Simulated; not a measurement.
```
! title: MnAl2, from a guessed structure to a relaxed one
! method: DFT, PBEsol, plane-wave PAW, files of the set soft_1, scalar-relativistic, ferromagnetic start, cell and ions relaxed at zero pressure; PAW set soft_1 (and 1 further level or step)
! program: unnamed code
! settings of one run: cutoff 420 eV, 9×9×5 k-mesh, Fermi-Dirac occupations, smearing width 0.05 eV, collinear spin, PAW set soft 1, starting moments 4 0 0 μB
! cost: 2 runs, 14 s in all on 4 threads of Arm Neoverse V1, shared host (the runs of this entry)
! notes: The run is spin-polarised, with a total moment of 1.87 μB a cell (absolute 2.23). Bands cross the Fermi level, so it is a metal or semimetal at this level.
! space group, relaxed: P4/mmm
! conventional cell: a = 2.705, b = 2.705, c = 6.086 Å; α = 90.0°, β = 90.0°, γ = 90.0°
! volume per atom: 14.85 Å³ (guess 15.58)
! total moment: 1.87 μB in the cell of 3 atoms
CELL_PARAMETERS angstrom
2.70537 0.00000 0.00000
0.00000 2.70537 0.00000
0.00000 0.00000 6.08594
ATOMIC_POSITIONS crystal
Mn 0.00000 0.00000 0.00000
Al 0.50000 0.50000 0.72062
Al 0.50000 0.50000 0.27938
```

[Logs are printed without paths, hosts, clocks, repeated set-up lines and the standing remarks that a program may print on its own settings, such as how far it seeks lower states.]

[Hosts, paths, dates, database ids (printed as entryN), source tags and the programs' standing remarks are cut or masked in the printed files.]
